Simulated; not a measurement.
# Sr2AgO2F: complex band structure, part 2 of 4

Wanted: the relaxed cell of Sr2AgO2F, its band edges and its decay constants. It is built by putting Ag for Cu, F for Br in the Sr2CuBrO2 structure of space group R-3m, with the volume rescaled by atomic radii. The parent structure comes from the Materials Project.

LDA DFT, plane waves, PAW files (the session's first sound run).

So far. Step 2 (Cell and atoms at rest): The largest force component on a free atom ends at 0.0029 eV/Å.

The structure was built from a prototype and need not be the compound's stable phase.

## (3) Band edges

The energy window and the wavevectors of the next steps follow from the band edges, so these are searched first, off the mesh as well.

input.yaml reads:

```yaml
crystal:
  lattice:
    - [1.9184758263, 1.1076325347, 8.4653165936]
    - [-1.9184758263, 1.1076325347, 8.4653165936]
    - [0.0, -2.2152650694, 8.4653165936]
  atoms:
    - { symbol: Sr, position: [0.2723690455, 0.2723690455, 0.2723690455] }
    - { symbol: Sr, position: [0.7276309545, 0.7276309545, 0.7276309545] }
    - { symbol: Ag, position: [0.5, 0.5, 0.5] }
    - { symbol: F, position: [0.0, 0.0, 0.0] }
    - { symbol: O, position: [0.4216922497, 0.4216922497, 0.4216922497] }
    - { symbol: O, position: [0.5783077503, 0.5783077503, 0.5783077503] }
kpoints:
  mp_grid: { grid: [8, 8, 8] }
  band_path: { path: [VBM, CBM], npoints: 30 }
scf:
  occupations: { method: fixed }
hamiltonian:
  xc: lda
output:
  eigenvalues: true
  write_potential: true
  write_density: true
  volumetric_format: npy
  elf: true
```

Started as:

```console
$ dft run input.yaml --threads 2 --pin off --max-ram 4096MiB --backend cpu --events-out ev --progress --plain --runs-dir out
```

Numbers of over 12 decimals in the logs are rounded to 6 here.

Output:

```text
[...]
Crystal: 6 atoms, lattice volume = 107.931 Å³
Basis set: ecut = 420 eV, 2093 PW (Γ), FFT grids on a1−a2, a2, −a2+a3
Bands: 35, of which v1, the nominal top of the filled ones, is band 29 counted from 1 (28 counted from 0)
Symmetry: 12 space group operations
[...]
k-points: 65 of 512
[...]
SCF iter   1: F=—  HF=-16257.584975 eV  |F-HF|=—  |Δ(HF+E_count)|=         —  Δρ=1.56e-2  dr2=2.36e-1  ethr=1.77e-3  ⟨swp⟩=5.2  Hψ=9305  notcnv=0  defer=176
[...]
SCF iter   8: F=-16257.528080 eV  HF=-16257.528080 eV  |F-HF|=5.92e-9  |Δ(HF+E_count)|=   4.42e-8  Δρ=5.64e-6  dr2=2.57e-8  ethr=1.72e-10  ⟨swp⟩=12.1  Hψ=10708  notcnv=0
SCF 1 converged in 8 iterations: F = -16257.528080 eV  dr2 = 2.57e-8
[...]
NSCF: frozen V_eff on 32 k-points
[...]
SCF converged after 8 iterations
Free energy (F): -16257.528080 eV
[...]
Internal energy: -16257.528080 eV  (E = F + TS)
E sigma→0 (E₀):  -16257.528080 eV
Fermi energy:    7.126364 eV
[...]
--- Band table (eV; the first three rows and the last of 65) ---
  k-point 0: bands = [... 25 lower, 5.5488, 5.5488, 6.6036, 6.6036, 9.7653, 12.4971, 12.7477, 13.6473, ... 2 higher]
  k-point 1: bands = [... 25 lower, 5.5184, 5.6028, 6.6503, 6.6757, 9.9640, 12.4472, 12.8481, 13.6871, ... 2 higher]
  k-point 2: bands = [... 25 lower, 5.7449, 5.8450, 6.7298, 6.8568, 10.2966, 12.2557, 12.8781, 13.4547, ... 2 higher]
  k-point 64: bands = [... 25 lower, 5.3939, 5.3939, 6.6950, 6.6950, 10.4982, 10.7733, 13.3622, 13.5600, ... 2 higher]
```

It took 15 s on 2 threads of Arm Neoverse V2, shared host; peak memory 0.46 GiB.

Numbers from this step:

```yaml
free_energy: -16257.5281 eV
fermi_energy: 7.126 eV
gap_on_the_k_mesh: 2.639 eV
gap_on_path: 2.639 eV, by band count; negative where bands overlap
direct_gap_on_path: 3.133 eV
edge_places_on_path: 0, 0.9535 1/A along the path
```

Electronic bands along the path, in eV, zero at the Fermi level (highest filled level under fixed occupations); v1 is the highest filled band, c1 the lowest empty one:

```
  point     v4     v3     v2     v1    c1    c2    c3    c4
    VBM  -1.16  -0.44  -0.05   0.00  3.13  4.99  5.07  6.18
halfway  -1.38  -1.28  -0.40  -0.27  3.17  5.13  5.75  6.33
    CBM  -1.58  -1.58  -0.52  -0.52  2.64  5.37  5.62  6.52
```

ELF in the ac plane of the cell as run, not the conventional one, at fractional y = 0.000, with atoms of F within 0.2 Å of it. It is the smooth field of the valence electrons, not physical close to the nuclei.

Ten even steps from '_' (0.01) to '@' (0.80), each cell a mean:
```
##%%@@##::__________________________________::##@@
@@%%@@@@**..__________________________________--##
##@@@@@@@@==________________....________________::
..++@@@@@@##::__......________......______________
__..==##@@%%++..__::--::..____........____________
______::++####--__..====--..____........__________
__________::====..__--++**==::____........________
____________..::..__..==****++::____........______
______..::::..________..++####++::____......______
________::----::________::++####++::______....____
________..--++++--..______::++####++::____________
__________..==****==..______::++##**==..__________
____________::++**##++::______..==**++--..________
______..______::++####++::______..--====::________
______....______::++####++..________..----..______
______........__..::++####==..__....____....______
________........____::==****--____::--..__________
__________........____::==++++::__::++**--..______
____________........____..--==--..__==%%%%**::____
______________......______..::::..__::**@@@@%%==..
::______________......________....____--%%@@@@@@**
##::________________..________________..++@@@@@@@@
@@##::__________________________________..**@@%%%%
##@@##::__________________________________::##@@##
```
Columns run along a (8.8 Å), rows up along c (8.8 Å). Atoms in or near the plane, at fractional coordinates: F at (0.00, 0.00).

Electrostatic potential energy in the ac plane of the cell as run, not the conventional one, at fractional y = 0.000, with atoms of F within 0.2 Å of it. With pseudopotentials it is smooth inside the atoms' cores, unlike the true potential.

Values in eV, 13 rows by 16 columns, each cell a mean:
```
-19 -16   6  10  10  10  11  12  12  12  12  12  11  11  11   0
  6 -12 -13   9   9   8   8  10  11  12  12  12  12  12  11  11
 10  10   6   9  10   7   4   5   8  11  12  12  12  12  12  11
 10   9   9  10  10   9   5   0   0   6  10  11  12  12  12  12
 11   9   7   6   8  10   9   4  -4  -4   4   9  11  12  12  12
 12  11   8   3   2   5   8   8   4  -4  -5   3   9  11  12  12
 12  12  11   7   0  -3   2   7   8   6   0  -2   4   9  11  12
 12  12  12  11   7  -1  -7   0   7   9   8   4   3   6  10  12
 12  12  12  12  11   8   1  -5   0   7  10  10   8   7   8  11
 11  12  12  12  12  11   9   4   0   3   8  10  10  10   9  10
 11  11  12  12  12  12  11  10   8   5   6   9  10   0   5  11
 10  11  11  12  12  12  12  12  11  10   8   9  10  -1 -19  -7
-14   7  11  11  11  12  12  12  12  12  11  10  10  11  -4 -20
```
Columns run along a (8.8 Å; values clipped at the 3rd and 97th percentile), rows up along c (8.8 Å). Atoms in or near the plane, at fractional coordinates: F at (0.00, 0.00).

Valence density in the ac plane of the cell as run, not the conventional one, at fractional y = 0.000, with atoms of F within 0.2 Å of it. It is the smooth field of the valence electrons, not physical close to the nuclei.

Ten steps, logarithmic in the rise over the least value, from '_' (0 e/Å³) to '@' (11 e/Å³), each cell a mean:
```
@@@@##--..__________________________________..==##
##@@%%**--..__________________________________..--
--**%%##++::..__________________________________..
..--++**++--............__________________________
____::--====::......::::..________________________
______..::--::......::--::..______________________
________....::......::------::..__________________
______............__..::--==--::..________________
______..........______..::====--::..______________
________..::::....______..--====--::..____________
________..::----::..______..--====--::..__________
__________..------::..______..::--==--::__________
__________..::--====::..______..::----::..________
____________..::--====--..______..::::::::..______
______________..::======::..______....::::..______
________________..::--==--::..______........______
__________________..::--==--::..__..........______
____________________..::----::......::::::..______
________________________..::::::....::------..____
__________________________............--==++==::__
..____________________________........::==**##++--
--..__________________________________..::++%%%%**
##--..__________________________________..--##@@@@
@@##--..__________________________________..==##@@
```
Columns run along a (8.8 Å), rows up along c (8.8 Å). Atoms in or near the plane, at fractional coordinates: F at (0.00, 0.00).

The searched edges give 2.64 eV, as on the mesh.

## (4) Complex bands

This step: LDA DFT, plane waves, PAW files; complex bands by layer matching along the plane's normal.

The same crystal is laid in a cell whose first two vectors span the (001) plane (indices of the standard conventional cell, whose axes can be ordered otherwise than in the bulk input). At fixed energy and wavevector in the plane the solver finds all kz, real and complex. A few wavevectors are listed, (0, 0), (-0.5, 0) and (0.5, 0) (two of them one point) in units of the plane's reciprocal vectors; the slowest state needn't be among them.

input.yaml reads:

```yaml
crystal:
  lattice:
    - [3.836951653, 0.0, 0.0]
    - [1.918475826, 3.322897604, 0.0]
    - [1.918475826, 1.107632535, 8.465316594]
  atoms:
    - { symbol: Sr, position: [0.7276309545, 0.7276309545, 0.8171071365] }
    - { symbol: Sr, position: [0.2723690455, 0.2723690455, 0.1828928635] }
    - { symbol: Ag, position: [0.5, 0.5, 0.5] }
    - { symbol: F, position: [0.0, 0.0, 0.0] }
    - { symbol: O, position: [0.5783077503, 0.5783077503, 0.2650767491] }
    - { symbol: O, position: [0.4216922497, 0.4216922497, 0.7349232509] }
kpoints:
  mp_grid: { grid: [8, 8, 8] }
scf:
  occupations: { method: fixed }
hamiltonian:
  xc: lda
output:
  eigenvalues: true
  transmission:
    leads: [[0, 0]]
    kpoints: [[0.0, 0.0], [-0.5, 0.0], [0.5, 0.0]]
    e_range: [-1.0, 3.64]
    de: 0.09
```

Output:

```text
[...]
Crystal: 6 atoms, lattice volume = 107.931 Å³
Basis set: ecut = 420 eV, 2093 PW (Γ)
Bands: 35, of which v1, the nominal top of the filled ones, is band 29 counted from 1 (28 counted from 0)
Symmetry: 12 space group operations
[...]
k-points: 65 of 512
[...]
SCF iter   1: F=—  HF=-16257.585182 eV  |F-HF|=—  |Δ(HF+E_count)|=         —  Δρ=1.57e-2  dr2=2.36e-1  ethr=1.77e-3  ⟨swp⟩=5.2  Hψ=9349  notcnv=0  defer=175
[...]
SCF iter   8: F=-16257.528080 eV  HF=-16257.528080 eV  |F-HF|=6.14e-9  |Δ(HF+E_count)|=   4.05e-8  Δρ=5.66e-6  dr2=2.58e-8  ethr=1.72e-10  ⟨swp⟩=12.1  Hψ=10792  notcnv=0
SCF 1 converged in 8 iterations: F = -16257.528080 eV  dr2 = 2.58e-8
[...]
transmission: 13 of 39 steps passed
transmission: 26 of 39 steps passed
transmission: 39 of 39 steps passed
SCF converged after 8 iterations
Free energy (F): -16257.528080 eV
[...]
Internal energy: -16257.528080 eV  (E = F + TS)
E sigma→0 (E₀):  -16257.528080 eV
Fermi energy:    7.126362 eV
[...]
--- Band table (eV; the first three rows and the last of 65) ---
  k-point 0: bands = [... 25 lower, 5.5488, 5.5488, 6.6036, 6.6036, 9.7653, 12.4971, 12.7477, 13.6473, ... 2 higher]
  k-point 1: bands = [... 25 lower, 5.5255, 5.5255, 6.6181, 6.6181, 9.8192, 12.1066, 13.0439, 13.6337, ... 2 higher]
  k-point 2: bands = [... 25 lower, 5.4703, 5.4703, 6.6515, 6.6515, 9.9808, 11.5955, 13.2639, 13.6021, ... 2 higher]
  k-point 64: bands = [... 25 lower, 5.8127, 6.8434, 7.0494, 7.0704, 10.8996, 11.8633, 12.7086, 13.1149, ... 2 higher]
--- Transmission ---
  basis      : 109 plane waves across, 13 finite elements along
  points     : 3, as listed
  energies   : 52 from -1.000000 to 3.590000 eV about the Fermi level, 0.090000 eV apart; the leads are filled to 1.319462 eV, and channels, transmission and decay are at 1.340000 eV
  crystal 0  : F1Sr2O2Ag1, at the sites [0, 0], period 8.4653 Å: whole cells are its period
    offset         : up to 0.0000 Å between an atom of the period and one for which it stands
    channels       : 0.000000e0 a spin
    conductance    : none, the energies end too early or step too widely for 300 K: set another output.transmission.e_range or a lower de, or, where they end at an eighth of basis.ecutwfc, a higher one
    slowest decay  : 0.4464 /Å at (0.0000, 0.0000)
```

The job ended after 20 s (2 threads; peak memory 0.45 GiB).

This step gave:

```
level to which the leads are filled                       : 1.319 eV from the Fermi level
decay constant at the filling level, zone centre          : 0.4464 Å⁻¹
decay constant at the filling level, slowest listed point : 0.4464 Å⁻¹
```

K parallel (0, 0); values up to 1.5 1/Å, a degenerate pair printed once or twice; energies at which all values exceed this have no row. The Im kz of the slowest decaying states by energy, zero at the highest filled level on the SCF mesh:

```
energy (eV)  decay 1 (Å⁻¹)  decay 2 (Å⁻¹)  decay 3 (Å⁻¹)  decay 4 (Å⁻¹)
    -1.0000          0.280          0.458           1.04           1.21
    -0.7300          0.246          0.471           1.04           1.20
    -0.4600          0.479           1.04           1.18              -
    -0.2800          0.277          0.482           1.04           1.17
    -0.0100          0.407          0.483           1.04           1.16
     0.2600          0.481          0.483           1.04           1.15
     0.5300          0.477          0.538           1.03           1.13
     0.7100          0.472          0.568           1.03           1.12
     0.9800          0.463          0.605           1.02           1.10
     1.2500          0.451          0.634           1.02           1.09
     1.5200          0.436          0.658           1.01           1.07
     1.7900          0.416          0.677           1.00           1.05
     1.9700          0.346          0.453          0.688           1.00
     2.2400          0.256          0.481          0.700          0.994
     2.5100          0.144          0.495          0.707          0.988
     2.7800          0.503          0.711          0.969          0.983
     2.9600          0.507          0.712          0.953          0.979
     3.2300          0.511          0.709          0.927          0.975
     3.5000         0.0308          0.512          0.703          0.901
```

K parallel (-0.5, 0); values up to 1.5 1/Å, a degenerate pair printed once or twice; energies at which all values exceed this have no row. The Im kz of the slowest decaying states by energy, zero at the highest filled level on the SCF mesh:

```
energy (eV)  decay 1 (Å⁻¹)  decay 2 (Å⁻¹)  decay 3 (Å⁻¹)  decay 4 (Å⁻¹)
    -1.0000          0.291          0.353          0.371          0.948
    -0.7300          0.242          0.367          0.470          0.966
    -0.4600          0.343          0.485          0.947           1.24
    -0.2800          0.276          0.288          0.459          0.931
    -0.0100          0.182          0.397          0.904           1.28
     0.2600          0.393          0.471          0.527          0.873
     0.5300          0.476          0.535          0.632          0.763
     0.7100          0.514          0.610          0.637          0.678
     0.9800          0.561          0.595          0.731          0.957
     1.2500          0.570          0.596          0.771          0.960
     1.5200          0.545          0.619          0.803          0.956
     1.7900          0.519          0.635          0.830          0.949
     1.9700          0.500          0.643          0.846          0.942
     2.2400          0.468          0.649          0.866          0.931
     2.5100          0.429          0.649          0.886          0.918
     2.7800          0.376          0.645          0.904          0.904
     2.9600          0.316          0.640          0.894          0.917
     3.2300          0.212          0.351          0.627          0.879
     3.5000          0.271          0.388          0.609          0.862
```

K parallel (0.5, 0); values up to 1.5 1/Å, a degenerate pair printed once or twice; energies at which all values exceed this have no row. Table of Im kz of the slowest decaying states by energy, zero at the highest filled level on the SCF mesh:

| energy (eV) | decay 1 (Å⁻¹) | decay 2 (Å⁻¹) | decay 3 (Å⁻¹) | decay 4 (Å⁻¹) |
| --- | --- | --- | --- | --- |
| -1.00 | 0.291 | 0.353 | 0.371 | 0.948 |
| -0.82 | 0.268 | 0.366 | 0.450 | 0.972 |
| -0.64 | 0.195 | 0.364 | 0.481 | 0.960 |
| -0.46 | 0.343 | 0.485 | 0.947 | 1.24 |
| -0.28 | 0.276 | 0.288 | 0.459 | 0.931 |
| -0.10 | 0.357 | 0.365 | 0.914 | 1.27 |
| -0.01 | 0.182 | 0.397 | 0.904 | 1.28 |
| 0.08 | 0.292 | 0.377 | 0.424 | 0.895 |
| 0.26 | 0.393 | 0.471 | 0.527 | 0.873 |
| 0.44 | 0.453 | 0.514 | 0.603 | 0.849 |
| 0.62 | 0.496 | 0.561 | 0.656 | 0.709 |
| 0.80 | 0.531 | 0.614 | 0.698 | 0.948 |
| 0.98 | 0.561 | 0.595 | 0.731 | 0.957 |
| 1.16 | 0.578 | 0.586 | 0.759 | 0.960 |
| 1.43 | 0.554 | 0.612 | 0.793 | 0.958 |
| 1.61 | 0.537 | 0.626 | 0.813 | 0.954 |
| 1.79 | 0.519 | 0.635 | 0.830 | 0.949 |
| 1.97 | 0.500 | 0.643 | 0.846 | 0.942 |
| 2.15 | 0.479 | 0.647 | 0.860 | 0.935 |
| 2.33 | 0.456 | 0.649 | 0.873 | 0.927 |
| 2.51 | 0.429 | 0.649 | 0.886 | 0.918 |
| 2.69 | 0.396 | 0.647 | 0.898 | 0.909 |
| 2.87 | 0.350 | 0.643 | 0.899 | 0.910 |
| 3.05 | 0.254 | 0.636 | 0.889 | 0.923 |
| 3.23 | 0.212 | 0.351 | 0.627 | 0.879 |
| 3.41 | 0.263 | 0.380 | 0.616 | 0.867 |
| 3.59 | 0.274 | 0.393 | 0.602 | 0.856 |

At the listed wavevectors the last open channel is at -0.01 eV and the next at +2.69 eV on the grid. At +1.34 eV, the grid energy nearest the filling level (the middle of the gap on the SCF mesh), the slowest state at the listed wavevectors decays with κ = 0.446 Å⁻¹, its amplitude falling by e over 2.2 Å. Through 1 nm of this crystal that state's transmission falls by exp(−2 × 0.446 Å⁻¹ × 10 Å) = 1.3e-4.

## (5) Decay over the two-dimensional zone

The listed points could miss the slowest state, so one energy near mid-gap is solved on a mesh of 12×12.

Edit input.yaml of step 4 so:

```diff
@@ -20,6 +20,2 @@
   eigenvalues: true
-  transmission:
-    leads: [[0, 0]]
-    kpoints: [[0.0, 0.0], [-0.5, 0.0], [0.5, 0.0]]
-    e_range: [-1.0, 3.64]
-    de: 0.09
+  transmission: { leads: [[0, 0]], kmesh: [12, 12], e_range: [1.32, 1.33], de: 0.05 }
```

Output:

```text
[...]
Crystal: 6 atoms, lattice volume = 107.931 Å³
Basis set: ecut = 420 eV, 2093 PW (Γ)
Bands: 35, of which v1, the nominal top of the filled ones, is band 29 counted from 1 (28 counted from 0)
Symmetry: 12 space group operations
[...]
k-points: 65 of 512
[...]
SCF iter   1: F=—  HF=-16257.585182 eV  |F-HF|=—  |Δ(HF+E_count)|=         —  Δρ=1.57e-2  dr2=2.36e-1  ethr=1.77e-3  ⟨swp⟩=5.2  Hψ=9349  notcnv=0  defer=175
[...]
SCF iter   8: F=-16257.528080 eV  HF=-16257.528080 eV  |F-HF|=6.14e-9  |Δ(HF+E_count)|=   4.05e-8  Δρ=5.66e-6  dr2=2.58e-8  ethr=1.72e-10  ⟨swp⟩=12.1  Hψ=10792  notcnv=0
SCF 1 converged in 8 iterations: F = -16257.528080 eV  dr2 = 2.58e-8
[...]
transmission: 39 of 247 steps passed
transmission: 78 of 247 steps passed
[...]
transmission: 247 of 247 steps passed
SCF converged after 8 iterations
Free energy (F): -16257.528080 eV
[...]
Internal energy: -16257.528080 eV  (E = F + TS)
E sigma→0 (E₀):  -16257.528080 eV
Fermi energy:    7.126362 eV
[...]
--- Band table (eV; the first three rows and the last of 65) ---
  k-point 0: bands = [... 25 lower, 5.5488, 5.5488, 6.6036, 6.6036, 9.7653, 12.4971, 12.7477, 13.6473, ... 2 higher]
  k-point 1: bands = [... 25 lower, 5.5255, 5.5255, 6.6181, 6.6181, 9.8192, 12.1066, 13.0439, 13.6337, ... 2 higher]
  k-point 2: bands = [... 25 lower, 5.4703, 5.4703, 6.6515, 6.6515, 9.9808, 11.5955, 13.2639, 13.6021, ... 2 higher]
  k-point 64: bands = [... 25 lower, 5.8127, 6.8434, 7.0494, 7.0704, 10.8996, 11.8633, 12.7086, 13.1149, ... 2 higher]
--- Transmission ---
  basis      : 109 plane waves across, 13 finite elements along
  points     : 19, standing for a mesh of 12 x 12
  energies   : 1 from 1.320000 to 1.320000 eV about the Fermi level; the leads are filled to 1.319462 eV, and channels, transmission and decay are at 1.320000 eV
[...]
channels       : 0.000000e0 a spin
    conductance    : none, crystal 0 has no channel at the energies, or these end too early or step too widely for 300 K: set another output.transmission.e_range or a lower de, or, where they end at an eighth of basis.ecutwfc, a higher one
    slowest decay  : 0.4475 /Å at (0.0000, 0.0000)
```

It took 11 s on 2 threads; peak memory 0.46 GiB; 22 s of CPU time.

This step gave:

* least decay constant on the mesh: 0.4475 Å⁻¹

Slowest decay constant (1/Å; 0 where a channel is open) over k1 and k2. At 1.3200 eV from the Fermi level.

Ten even steps from '_' (0.448) to '@' (0.764):
```
::========::____::::____
..==@@==..____..::..____
========::..__....__..::
..==..::::..__..__..::::
::::__......____......__
--______________________
::__......____......__::
..::::..__..__..::::..==
==::..__....__..::======
..____..::..____..==@@==
::____::::____::========
--::..==..::--::..==..::
```
Columns: k1 (b1) from -0.5 to 0.417; rows upwards: k2 (b2) from -0.5 to 0.417.

The least value on the mesh is 0.448 Å⁻¹ at +1.32 eV. At that energy the listed points give about 0.447 Å⁻¹ by interpolation, so the mesh holds no clearly slower state.

[end of part 2 of 4]

[Logs are printed without paths, hosts, clocks, repeated set-up lines and the standing remarks that a program may print on its own settings, such as how far it seeks lower states.]

[Hosts, paths, dates, database ids (printed as entryN), source tags and the programs' standing remarks are cut or masked in the printed files.]
